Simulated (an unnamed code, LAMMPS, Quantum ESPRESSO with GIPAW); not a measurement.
# 27Al and 17O NMR of a model of aluminate glass, part 3 of 3

LAMMPS, the unnamed code and Quantum ESPRESSO with GIPAW; PBE.

So far. Step 3 (Field gradients): Valence density in the bc plane at fractional x = 0.267, with atoms of Al and O within 0.2 Å of it. It is the smooth field of the valence electrons, not physical close to the nuclei.

### Step 5. Magnetic response

Level of this step: DFT, PBE, plane-wave PAW (pslibrary 1.0.0 recipes), scalar-relativistic, GIPAW shieldings (Quantum ESPRESSO with GIPAW).

Linear response to a magnetic field of long wavelength gives the induced current, and from it the shielding tensor of every atom at once.

nmr.in

```
&inputgipaw
  job = 'nmr'
  prefix = 'x'
  tmp_dir = './tmp/'
  restart_mode = 'from_scratch'
  verbosity = 'low'
  q_gipaw = 0.01
  spline_ps = .true.
  conv_threshold = 1.0d-12
  use_nmr_macroscopic_shape = .false.
  pawproj(1) = .true.
  pawproj(2) = .true.
  pawproj(3) = .true.
/
```

Started as:

```sh
$ mpirun -np 4 gipaw.x -in nmr.in > nmr.out
```

Log:

```text
[banner, memory and clock lines left out]
[a note of our patched build left out]

     Parallelizing q-star over 1 images

     IMPORTANT: XC functional enforced from input :
     Exchange-correlation= PBE
                           (   1   4   3   4   0   0   0)
     Any further DFT definition will be discarded
     Please, verify this is what you really want

     In Ba.pbe-spn-kjpaw_psl.1.0.0-gipaw.UPF the largest augmentation function (projectors 4 and 5, L = 2) is 15.9 times
     as large as its charge; the limit is 4.5
     Functions over the limit replaced by smooth ones with the moment of the charge, as in the saved run: 4

     Check: negative core charge=   -0.000002
[...]
projs nearly linearly dependent: l=0  n1,n2= 1, 2  s=  0.99046270
[...]
alpha_pv=     51.2664 eV

     spline_ps is .false., expect some extrapolation errors

     q-space interpolation up to    60.00 Rydberg

     GIPAW job: nmr
     NMR macroscopic correction: no
[...]
Computing the magnetic susceptibility     isolve=0    ethr=  0.1000E-11
     Starting from scratch
     k-point #    1 of     4      pool #  1
[...]
End of magnetic susceptibility calculation

     f-sum rule (1st term):
          -163.6054          0.0036         -0.0041
             0.0034       -163.6054          0.0019
            -0.0040          0.0019       -163.6007

     f-sum rule (2nd term):
            -1.4588         -0.0058          0.0001
            -0.0054         -1.4565          0.0019
             0.0000          0.0021         -1.4517

     f-sum rule (should be  -165.0900):
          -165.0642         -0.0021         -0.0040
            -0.0020       -165.0619          0.0038
            -0.0040          0.0040       -165.0524

[... susceptibilities left out ...]
     Contributions to the NMR chemical shifts: -------------------------------

     Macroscopic shape contribution in ppm:                    0.00
             0.0000          0.0000          0.0000
             0.0000          0.0000          0.0000
             0.0000          0.0000          0.0000

     Core contribution in ppm:

     Atom  1  Al  pos: (  0.858859  0.900600  0.486537)  core sigma:         766.76
     Atom  2  Al  pos: (  0.270760  0.405730  0.805787)  core sigma:         766.76
     Atom  3  Al  pos: (  0.072932  1.005468  0.209721)  core sigma:         766.76
     Atom  4  Al  pos: (  0.513450  0.746039  0.691587)  core sigma:         766.76
     Atom  5  Al  pos: (  0.398331  0.270239  0.212327)  core sigma:         766.76
     Atom  6  Al  pos: (  0.412262  0.046914  0.914864)  core sigma:         766.76
     Atom  7  Al  pos: (  0.787547  0.209596  0.154102)  core sigma:         766.76
     Atom  8  Al  pos: (  0.257451  0.041483  0.547375)  core sigma:         766.76
     Atom  9  Ba  pos: (  0.713022  0.317498  0.630582)  core sigma:        6129.78
     Atom 10  Ba  pos: (  0.967650  0.685037  0.875160)  core sigma:        6129.78
     Atom 11  Ba  pos: (  0.142795  0.551654  0.393134)  core sigma:        6129.78
     Atom 12  Ba  pos: (  0.614773  0.672825  0.218648)  core sigma:        6129.78
     Atom 13  O   pos: (  0.025752  0.965965  0.679420)  core sigma:         271.07
     Atom 14  O   pos: ( -0.039698  0.836584  0.331521)  core sigma:         271.07
     Atom 15  O   pos: (  0.277515  0.383310  0.049555)  core sigma:         271.07
     Atom 16  O   pos: (  0.484196  0.409951  0.369060)  core sigma:         271.07
     Atom 17  O   pos: (  0.532875  0.875778  0.886134)  core sigma:         271.07
[...]
Atom 28  O   pos: (  0.836085  0.436912  0.150103)  core sigma:         271.07

     Bare contribution in ppm:

     Atom  1  Al  pos: (  0.858859  0.900600  0.486537)  bare sigma:         -19.27
[...]
Atom  2  Al  pos: (  0.270760  0.405730  0.805787)  bare sigma:         -18.77
[...]
Atom  4  Al  pos: (  0.513450  0.746039  0.691587)  Total sigma:         478.63
[...]
Al      4    anisotropy:     14.82    eta:    0.9398
[...]
Atom  5  Al  pos: (  0.398331  0.270239  0.212327)  Total sigma:         467.76
[...]
Al      5    anisotropy:     53.05    eta:    0.4868
[...]
Atom  6  Al  pos: (  0.412262  0.046914  0.914864)  Total sigma:         474.64
[...]
Al      6    anisotropy:     37.41    eta:    0.6536
[...]
Atom  7  Al  pos: (  0.787547  0.209596  0.154102)  Total sigma:         480.60
[...]
Al      7    anisotropy:    -44.02    eta:    0.9002
[...]
Atom  8  Al  pos: (  0.257451  0.041483  0.547375)  Total sigma:         479.90
[...]
Al      8    anisotropy:     34.93    eta:    0.5419
[...]
Atom  9  Ba  pos: (  0.713022  0.317498  0.630582)  Total sigma:        5142.55
[...]
Ba      9    anisotropy:   -317.25    eta:    0.4348
[...]
Atom 10  Ba  pos: (  0.967650  0.685037  0.875160)  Total sigma:        4961.01
[...]
Ba     10    anisotropy:   -315.46    eta:    0.2087
[...]
Atom 11  Ba  pos: (  0.142795  0.551654  0.393134)  Total sigma:        4847.33
[...]
Ba     11    anisotropy:   -487.24    eta:    0.2038
[...]
Atom 12  Ba  pos: (  0.614773  0.672825  0.218648)  Total sigma:        4909.71
[...]
Ba     12    anisotropy:    487.32    eta:    0.0821
[...]
Atom 13  O   pos: (  0.025752  0.965965  0.679420)  Total sigma:         145.67
[...]
O      13    anisotropy:     62.08    eta:    0.2888
[...]
Atom 14  O   pos: ( -0.039698  0.836584  0.331521)  Total sigma:         101.35
[...]
O      14    anisotropy:     74.36    eta:    0.3070
[...]
Atom 15  O   pos: (  0.277515  0.383310  0.049555)  Total sigma:         157.15
[...]
O      15    anisotropy:    -20.01    eta:    0.9372
[...]
Atom 16  O   pos: (  0.484196  0.409951  0.369060)  Total sigma:         -25.48
[...]
O      16    anisotropy:   -160.72    eta:    0.9232
[...]
Atom 17  O   pos: (  0.532875  0.875778  0.886134)  Total sigma:         149.38
[...]
O      17    anisotropy:     66.25    eta:    0.6863
[...]
Atom 18  O   pos: (  0.358728  0.842596  0.549269)  Total sigma:         179.94
[...]
O      18    anisotropy:    -22.14    eta:    0.9095
[...]
Atom 19  O   pos: (  0.722216  0.733456  0.580555)  Total sigma:         155.51
[...]
O      19    anisotropy:     49.84    eta:    0.4774
[...]
Atom 20  O   pos: (  0.460720  0.529584  0.753024)  Total sigma:         146.77
[...]
O      20    anisotropy:     69.12    eta:    0.1112
[...]
Atom 21  O   pos: (  0.788164  0.111074  0.370242)  Total sigma:         114.80
[...]
O      21    anisotropy:    117.78    eta:    0.4415
[...]
Atom 22  O   pos: (  0.558655  0.147366  0.083819)  Total sigma:         191.58
[...]
O      22    anisotropy:    -33.62    eta:    0.7576
[...]
Atom 23  O   pos: (  0.932324  0.097661  0.012510)  Total sigma:         185.96
[...]
O      23    anisotropy:     36.16    eta:    0.6998
[...]
Atom 24  O   pos: (  0.073439  0.471326  0.701622)  Total sigma:         -68.87
[...]
O      24    anisotropy:    218.27    eta:    0.5075
[...]
Atom 25  O   pos: (  0.238821  0.898193  0.082355)  Total sigma:         152.55
[...]
O      25    anisotropy:     70.65    eta:    0.5743
[...]
Atom 26  O   pos: (  0.229624  0.143462  0.330057)  Total sigma:         187.65
[...]
O      26    anisotropy:     33.10    eta:    0.9186
[...]
Atom 27  O   pos: (  0.346099  0.181578  0.727920)  Total sigma:         192.62
[...]
O      27    anisotropy:    -18.53    eta:    0.6758
[...]
Atom 28  O   pos: (  0.836085  0.436912  0.150103)  Total sigma:         -22.07
[...]
O      28    anisotropy:   -114.15    eta:    0.8385
[...]
```

This build of gipaw.x prints that it isn't audited and that its numbers are no references by themselves.

The f-sum rule, a check on cutoff and mesh, is missed by at most 0.038 electrons on its diagonal, or 0.001 an atom.

### Step 6. Sites, surroundings and shifts

A spectrum shows classes of sites and no single atoms, so each atom is labelled by its neighbours.

Shifts follow from reference lines fitted to measured solids with this functional and these files. 27Al: δ = (560.1 − σ) / 0.902, zero at aqueous Al3+, fitted to 7 measured sites in Al2O3, Al2PO4(OH)3, Al2SiO5, AlOOH, AlPO4 and Na2Al2B2O7, with a scatter of 4.0 ppm (standard error over the points kept). Those crystals were relaxed in atoms and cell by the unnamed code on the PAW set used for this model (soft_1). The σ that goes into the line is σ_iso plus the shape term of a spherical sample, 8.5 ppm here. Of the shifts, all of 27Al (fitted from 12.6 to 70.3 ppm) lie beyond the fitted range, where the error can exceed the scatter.

The shieldings hold no macroscopic shape term. Neighbours count within bond cut-offs, each next neighbour once, also across a shared edge; Qn counts bridges to any network cation, and angles are those at anions between two network cations; modifiers count anions within a fixed reach (Li 2.6, Na and Ca 3.0, Sr 3.2, Ba 3.4, K 3.45 Å to O), and bonds to H stay out of an anion's mean; (×n) marks like atoms. Qn is a tetrahedron with n bridging anions; a number in brackets is a coordination number. C_Q is for 27Al, 17O and 137Ba.

| atom | surroundings | further | mean bond (Å) | bridge angle (°) | σ_iso (ppm) | span (ppm) | δ_iso (ppm) | C_Q (MHz) | η_Q |
| --- | --- | --- | --- | --- | --- | --- | --- | --- | --- |
| Al1 | Al[4] | next 4 Al | 1.772 | 122 | 469.9 | 28.5 | 90.5 | 5.03 | 0.86 |
| Al2 | Al[4] | next 4 Al (an anion bridges three) | 1.799 | 131 | 479.2 | 48.0 | 80.1 | 8.26 | 0.53 |
| Al3 | Al[4] | next 5 Al (an anion bridges three) | 1.793 | 117 | 474.0 | 67.8 | 86.0 | -8.91 | 0.60 |
| Al4 | Al[4] | next 4 Al | 1.771 | 131 | 478.6 | 19.5 | 80.8 | -3.40 | 0.20 |
| Al5 | Al[4] | next 5 Al (an anion bridges three) | 1.783 | 125 | 467.8 | 61.7 | 92.9 | -9.05 | 0.22 |
| Al6 | Al[4] | next 6 Al (an anion bridges three) | 1.785 | 128 | 474.6 | 45.6 | 85.2 | -5.91 | 0.63 |
| Al7 | Al[4] | next 4 Al (an anion bridges three) | 1.800 | 121 | 480.6 | 57.2 | 78.6 | 9.53 | 0.52 |
| Al8 | Al[4] | next 6 Al (an anion bridges three) | 1.798 | 121 | 479.9 | 41.2 | 79.4 | -7.74 | 0.34 |
| Ba9 | Ba[7] | - | 2.929 | - | 5143 | 363 | - | 91.6 | 0.85 |
| Ba10 | Ba[7] | - | 2.883 | - | 4961 | 337 | - | 75.7 | 0.82 |
| Ba11 | Ba[7] | - | 2.862 | - | 4847 | 520 | - | 55.9 | 0.93 |
| Ba12 | Ba[5] | - | 2.700 | - | 4910 | 501 | - | -77.3 | 0.24 |
| O13 | bridging Al-O-Al | near 1 Ba | 1.742 | 116 | 145.7 | 68.1 | - | -1.68 | 0.90 |
| O14 | bridging Al-O-Al | near 3 Ba | 1.798 | 110 | 101.3 | 82.0 | - | 2.16 | 0.89 |
| O15 | bridging Al-O-Al | near 2 Ba | 1.769 | 125 | 157.2 | 26.3 | - | 2.65 | 0.42 |
| O16 | non-bridging Al-O | near 3 Ba | 1.721 | - | -25.5 | 210.2 | - | 1.26 | 0.69 |
| O17 | bridging Al-O-Al | near 1 Ba | 1.762 | 127 | 149.4 | 81.4 | - | -2.29 | 0.48 |
| O18 | bridging Al-O-Al | near 1 Ba | 1.754 | 127 | 179.9 | 28.9 | - | -1.86 | 0.96 |
| O19 | bridging Al-O-Al | near 3 Ba | 1.792 | 131 | 155.5 | 57.8 | - | -1.91 | 0.54 |
| O20 | bridging Al-O-Al | near 1 Ba | 1.760 | 138 | 146.8 | 71.7 | - | -2.42 | 0.75 |
| O21 | bridging Al-O-Al | near 1 Ba | 1.783 | 129 | 114.8 | 135.1 | - | -2.67 | 0.27 |
| O22 | O on 3 (AlAlAl) | - | 1.835 | - | 191.6 | 42.1 | - | 3.15 | 0.48 |
| O23 | bridging Al-O-Al | near 1 Ba | 1.746 | 113 | 186.0 | 44.6 | - | 2.66 | 0.65 |
| O24 | non-bridging Al-O | near 3 Ba | 1.765 | - | -68.9 | 255.2 | - | -2.07 | 0.57 |
| O25 | bridging Al-O-Al | near 1 Ba | 1.776 | 129 | 152.6 | 84.2 | - | 2.30 | 0.98 |
| O26 | O on 3 (AlAlAl) | near 1 Ba | 1.840 | - | 187.7 | 43.2 | - | 2.99 | 0.46 |
| O27 | O on 3 (AlAlAl) | near 1 Ba | 1.856 | - | 192.6 | 22.7 | - | 3.32 | 0.46 |
| O28 | non-bridging Al-O | near 3 Ba | 1.764 | - | -22.1 | 146.1 | - | 1.94 | 0.53 |

Gathered by surroundings (P_Q = |C_Q| (1 + η²/3)^½):

| nucleus | surroundings | atoms | scale | mean (ppm) | range (ppm) | mean P_Q (MHz) |
| --- | --- | --- | --- | --- | --- | --- |
| 27Al | Al[4] | 8 | δ_iso | 84.2 | 78.6 to 92.9 | 7.54 |
| 17O | non-bridging Al-O | 3 | σ_iso | -38.8 | -68.9 to -22.1 | 1.86 |
| 17O | bridging Al-O-Al | 10 | σ_iso | 148.9 | 101.3 to 186.0 | 2.44 |
| 17O | O on 3 (AlAlAl) | 3 | σ_iso | 190.6 | 187.7 to 192.6 | 3.27 |
| 137Ba | Ba[5] | 1 | σ_iso | 4910 | - | 78.05 |
| 137Ba | Ba[7] | 3 | σ_iso | 4984 | 4847 to 5143 | 83.15 |

Simulated spectrum: 27Al fast MAS, 9.4 T (104.4 MHz), central transition to second order, lines broadened by 2 ppm; rigid lattice, with dipolar and J couplings and satellite transitions left out.

δ (ppm), intensity and a bar:
```
    104.1       0.00 
     99.2       0.00 
     94.4       0.00 
     89.5       0.06 ##
     84.6       0.13 ####
     79.8       0.41 ############
     74.9       0.78 #######################
     71.7       1.00 ##############################
     70.0       0.83 #########################
     65.2       0.51 ###############
     60.3       0.48 ##############
     58.3       0.54 ################
     55.4       0.41 ############
     50.6       0.36 ###########
     45.7       0.36 ###########
     40.8       0.32 ##########
     36.0       0.34 ##########
     31.1       0.34 ##########
     27.0       0.37 ###########
     26.2       0.36 ###########
     21.4       0.23 #######
     16.5       0.17 #####
     11.6       0.14 ####
      6.8       0.15 #####
      1.9       0.09 ###
     -3.0       0.07 ##
     -7.8       0.06 ##
    -12.7       0.05 #
    -17.6       0.04 #
    -22.5       0.03 #
    -27.3       0.01 
    -32.2       0.01 
    -37.1       0.01 
    -41.9       0.01 
    -46.8       0.01 
    -51.7       0.00 
    -56.5       0.00 
    -61.4       0.00 
    -65.9       0.00
```

Well-separated maxima, weaker and overlapping ones left out (ppm: height): 71.7: 1.00, 58.3: 0.54, 27.0: 0.37.

### Step 7. Summary of results

```json
{"non-bridging anions per network cation": "0.38", "27Al, Al with 4 neighbours": "8 atoms, mean δ_iso 84.2 ppm, mean P_Q 7.54 MHz", "17O, non-bridging Al-O": "3 atoms, mean σ_iso -38.8 ppm, mean P_Q 1.86 MHz", "17O, bridging Al-O-Al": "10 atoms, mean σ_iso 148.9 ppm, mean P_Q 2.44 MHz", "17O, O on 3 (AlAlAl)": "3 atoms, mean σ_iso 190.6 ppm, mean P_Q 3.27 MHz", "137Ba, Ba with 5 neighbours": "1 atom, mean σ_iso 4910 ppm, mean P_Q 78.05 MHz", "137Ba, Ba with 7 neighbours": "3 atoms, mean σ_iso 4984 ppm, mean P_Q 83.15 MHz"}
```

What this shows: The 28 atoms fall into 6 classes of surroundings; 27Al covers δ_iso 78.6 to 92.9 ppm over Al[4]. Non-bridging oxygens have smaller couplings than bridging ones (mean P_Q 1.9 against 2.4 MHz), as their bonds to the modifiers are more ionic. The cell grew by 7.8 % in volume. The shares of structural units belong to this one small cell, cooled at 50 K/ps, and are not those of a real glass; strain and the lack of motion tend to raise C_Q of tetrahedral and modifier sites. Non-bridging oxygen on aluminium is rare in real glasses unless modifiers are in large excess, and a fast quench makes more of it. In tests on four oxide crystals this set-up gave field gradients 4 to 9 % above those of a second PAW code at oxygen, and 6 % below at Al in corundum. Spin-orbit coupling is missing, which matters for the heavy atoms and their light neighbours. Semilocal functionals place the empty d states of Ba too low, which deshields neighbouring O and F too much. The k mesh (2×2×2, shifted) is coarse and was not converged for this cell.

[Banner, clock, file and message-heading lines were taken out of the pw.x and gipaw.x logs.]

[Logs are printed without paths, hosts, clocks, repeated set-up lines and the standing remarks that a program may print on its own settings, such as how far it seeks lower states.]

[Hosts, paths, dates, database ids (printed as entryN), source tags and the programs' standing remarks are cut or masked in the printed files.]

[Where a shifted k mesh is named, it is that of the shielding runs; field gradients and relaxations by the unnamed code can have run on the unshifted mesh.]

[This study's Quantum ESPRESSO runs used a patched development version (8.0dev).]
